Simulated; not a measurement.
# Gaps and forces of glassy Al2O3 (180 atoms) up the ladder of functionals, part 2 of 2

What does exact exchange change in glassy Al2O3 (180 atoms)?

Kohn-Sham DFT, PBE, PAW (set soft_2), plane waves.

The cell: 72 Al and 108 O. The quench rate of 20 K/ps is orders of magnitude faster than experiment. The network of bonds at the start is that of the classical potential that made the cell. Only the Γ point is sampled, in a cell whose shortest periodic width is 13 Å.

So far. Step 7 (A run with a doubtful setting): The fault in the input: too few bands (scf.n_extra_bands = 0, scf.occupations.method = "fermi_dirac" and scf.occupations.width = 0.3). The fix is to take out scf.n_extra_bands. Step 8 (With basis.ecutrho_ratio = 9 and basis.ecutwfc = "550 …): Forces differ from the reference by 0.64 meV/Å r.m.s., 0.067 % of their size; the energy by -3.2 meV/atom. It took 1.8 min and 9 cycles; the reference's time can't be set against it, since the two runs asked for unlike analyses.

**10. The reference in detail (continued)**

Electrostatic potential energy in the ac plane at fractional y = 0.132, with atoms of Al and O within 0.2 Å of it. With pseudopotentials it is smooth inside the atoms' cores, unlike the true potential.

Values in eV, 13 rows by 16 columns, each cell a mean:
```
 12  11  10   9   9   9  10   9   7  -2  -4   2  10  11  11  12
 11  10   3  -4   0  -2  -7   8   9   8   5   5  10  12  12  12
  0   6  -3  -4  -6  -6 -11   8   8   5  -7  -6   7  11  10   2
 -5  -7 -22  -2   5  10  10   9   9   8   1  -2   7   9   6  -6
  0   4  -7  -1   5   0   6   8   9  11   9   2  -6  -2 -10 -13
 10  10   3  -8  -1 -18 -10  -5   6  11  11   2  -8  -6 -11  -7
  8  10 -13 -14   9  10   2  -3 -13 -18  10  10   8   6   0   1
  3  -2  -8  -2   9  10  11  10   2 -11  -3   7  11  10   4 -14
  5  -7  -7   4   8  10  11  11   3  -6  -7   3  11  11  11   5
 10   7 -17  -7   9   8   1  -1 -11   1   2   8  10  10  11  11
  2   6  -6  -6   4   4  -9  -9   4  10   9   5   2   9   9  -3
  5   6  -7  -6  -3  -8   2   2   7   5   4 -12 -19  10  10   1
 11  10   7   6   8   7  10  10   5  -8  -9   2   8  10  11  11
```
Columns run along a (12.6 Å; values clipped at the 3rd and 97th percentile), rows up along c (12.6 Å). Atoms in or near the plane, at fractional coordinates: Al at (0.22, 0.82), Al at (0.00, 0.73), Al at (0.19, 0.14), Al at (0.62, 0.35), O at (0.14, 0.70), O at (0.75, 0.12), O at (0.18, 0.47), O at (0.56, 0.48), O at (0.93, 0.61), O at (0.37, 0.83).

Mean Löwdin charges: Al +1.36, O -0.84 e (they miss 0.84 % of the electrons, so they add up to more than the cell's charge). The largest share in the top eV of filled states is O p (97 % of the projected weight), and in the lowest eV of empty states Al s (61 % of the projected weight).

**11. Local order**

These statistics describe the geometry on which the runs were made.

Density 3.05 g/cm³, 11.10 Å³ an atom.

Pair distribution functions g(r), in bins of 0.2 Å:

```tsv
r (Å)	total	O-O	O-Al	Al-Al
1.60	0.60	0.00	1.25	0.00
1.80	3.34	0.00	6.96	0.00
2.00	0.57	0.00	1.20	0.00
2.20	0.09	0.00	0.20	0.00
2.40	0.13	0.21	0.12	0.00
2.60	0.72	1.68	0.16	0.22
2.80	1.61	3.52	0.30	1.27
3.00	1.50	2.44	0.43	2.57
3.20	1.27	1.21	0.72	3.00
3.40	0.92	0.54	1.08	1.29
3.60	0.86	0.45	1.19	0.77
3.80	0.84	0.49	1.18	0.62
4.00	0.85	0.40	1.33	0.44
4.20	1.05	0.52	1.54	0.78
4.40	1.15	0.79	1.53	0.79
4.60	1.12	1.00	1.27	0.95
4.80	0.98	1.31	0.71	1.03
5.00	0.98	1.48	0.65	0.83
5.20	0.93	1.35	0.55	1.07
5.40	0.98	1.29	0.67	1.20
5.60	1.05	1.24	0.86	1.19
5.80	1.00	0.91	0.98	1.28
6.00	0.97	0.80	1.06	1.13
6.20	1.00	0.70	1.29	0.85
```

Bonds by pair of elements; cutoffs follow the first minimum of g(r), held within bounds set by covalent radii, and pairs that aren't listed don't count as bonded:

```tsv
pair A-B	cutoff (Å)	bonds	mean length (Å)	spread (Å)	shortest (Å)	B about A	A about B
O-Al	2.33	308	1.82	0.114	1.60	2.85	4.28
```

How many atoms have how many bonded neighbours:

```tsv
element	mean	2	3	4	5	6
Al	4.28	0	0	54	16	2
O	2.85	18	88	2	0	0
```

Oxygen atoms by the number of network formers (Si, P, Ge, B, Al, As, Ga) bound to them:

```tsv
network formers bound to O	O atoms	per cent
0	0	0
1	0	0
2	18	16.7
3	88	81.5
4	2	1.9
```

Network units: each former by its oxygen neighbours and how many of them bridge to another former:

```tsv
former	O neighbours	bridging O	atoms
Al	4	4	54
Al	5	5	16
Al	6	6	2
```

Rings of the network by King's shortest-path rule, up to 12 atoms, one path for each pair of neighbours; H, halogens, alkali and alkaline-earth atoms are left out, and the last column divides by all other atoms, bonded or not:

```tsv
ring size (atoms)	rings	per network atom
4	23	0.128
6	68	0.378
8	143	0.794
10	40	0.222
12	2	0.011
```

First main peaks of g(r), for some of the pairs, lie near 2.8 Å (O-O), 1.8 Å (O-Al) and 3.1 Å (Al-Al). Counting bonds as in the table, 75 % of Al atoms have 4 and 81 % of O atoms have 3 bonded neighbours. 17 % of the oxygens bridge two formers (Al) and 0 % are non-bridging; 82 % join three; 2 % join four. The commonest Al unit has 4 oxygens, 4 of them shared with other formers (54 of 72 atoms). Rings of 8 atoms are the most common (52 % of those counted); sizes run from 4 to 12, where the search stops.

Local excerpt of 9 atoms (numbers count through the whole input) about O166, which has 2 bonded neighbours where the commonest count for O is 3; x, y, z are measured from there.

```tsv
atom	x	y	z	distance (Å)	bonds	Löwdin charge (e)	Fx	Fy	Fz (eV/Å)
O166	0.00	0.00	0.00	0.00	2	-0.89	-0.47	0.66	1.44
Al61	1.06	-1.29	-0.08	1.67	4	1.35	-0.72	-0.25	-1.15
Al57	-0.95	1.21	-0.73	1.71	4	1.38	1.27	-1.44	-1.02
O179	-0.63	0.89	-2.48	2.71	3	-0.85	0.85	-0.27	-0.33
O95	0.23	-2.35	-1.38	2.73	3	-0.82	0.44	-0.52	0.46
O101	-2.64	0.78	-0.34	2.77	3	-0.86	-0.13	0.82	0.08
O176	-1.99	-1.92	0.28	2.78	3	-0.83	-1.06	0.64	0.04
O85	2.66	-0.68	-0.47	2.79	3	-0.85	0.72	-0.28	-0.14
O75	1.71	1.66	-1.52	2.82	3	-0.84	1.04	1.03	1.80
```

The column of bonds counts only the pairs O-Al within 2.33 Å; other neighbours, such as metal atoms beside each other in a compound, aren't counted, and periodic images can show an atom twice.

**12. Summary of results**

- free energy per atom: -556.7640 eV/atom
- pressure: 4.442 GPa
- r.m.s. force component: 0.9606 eV/Å
- gap (highest filled to lowest empty level): 2.901 eV
- wall time of the 6 DFT runs: 23 min

In words: In order of size, the gap is 2.79 eV (LDA), 2.81 eV (PBEsol), 2.90 eV (PBE), 3.53 eV (r2SCAN) and 4.55 eV (HSE06). Among the changes of functional, dispersion, potentials or spin set against this reference, functional LDA moves the forces most, by 103 meV/Å r.m.s. (11 %). The gap changes by +1.65 eV with HSE06.

The highest filled and lowest empty levels differ by 2.90 eV (at Γ alone); a semilocal functional tends to put such gaps too low. In a disordered cell it changes from sample to sample, and tail or defect levels can set it. Counting bonds as in the table, 75 % of Al atoms have 4 and 81 % of O atoms have 3 bonded neighbours. 17 % of the oxygens bridge two formers (Al) and 0 % are non-bridging; 82 % join three; 2 % join four.

What to keep in mind: The force components of 0.96 eV/Å r.m.s. come partly from thermal motion and partly from the difference between the classical potential and DFT. The stress is far from hydrostatic: its diagonal is 6.6, 4.1, 2.7 GPa, compression counted positive. The pressure of 4.4 GPa is that of one thermal frame, in which the classical model's bond lengths enter as well as the volume, without the kinetic term.

Calculation beside experiment:

```tsv
quantity	measured	this cell	difference	method of the measurement
number of O about Al	4.73	4.28	-9.6 %	27Al MAS NMR
```

The cell differs from the measured neighbour counts by up to 9.6 %. The network comes from the model that made the cell; DFT did not move the atoms, so distances and counts test that model. Our coordination numbers hang on a cutoff, and experiments count neighbours in their own ways.

Wall times in the study that this comes from, which may hold more runs than are used here (SCF and DOS, Al2O3, 180 atoms, k-mesh 1×1×1), all on 4 threads of Arm Neoverse V2, shared host:

| level | cutoff | wall time |
| --- | --- | --- |
| PBE | 420 eV | 53 s |
| HSE06 | 420 eV | 17 min |
| r2SCAN | 500 eV | 2 min |
| LDA | 420 eV | 51 s |
| PBEsol | 420 eV | 52 s |
| PBE | 550 eV | 1.8 min |

[Logs are printed without paths, hosts, clocks, repeated set-up lines and the standing remarks that a program may print on its own settings, such as how far it seeks lower states.]

[Hosts, paths, dates, database ids (printed as entryN), source tags and the programs' standing remarks are cut or masked in the printed files.]
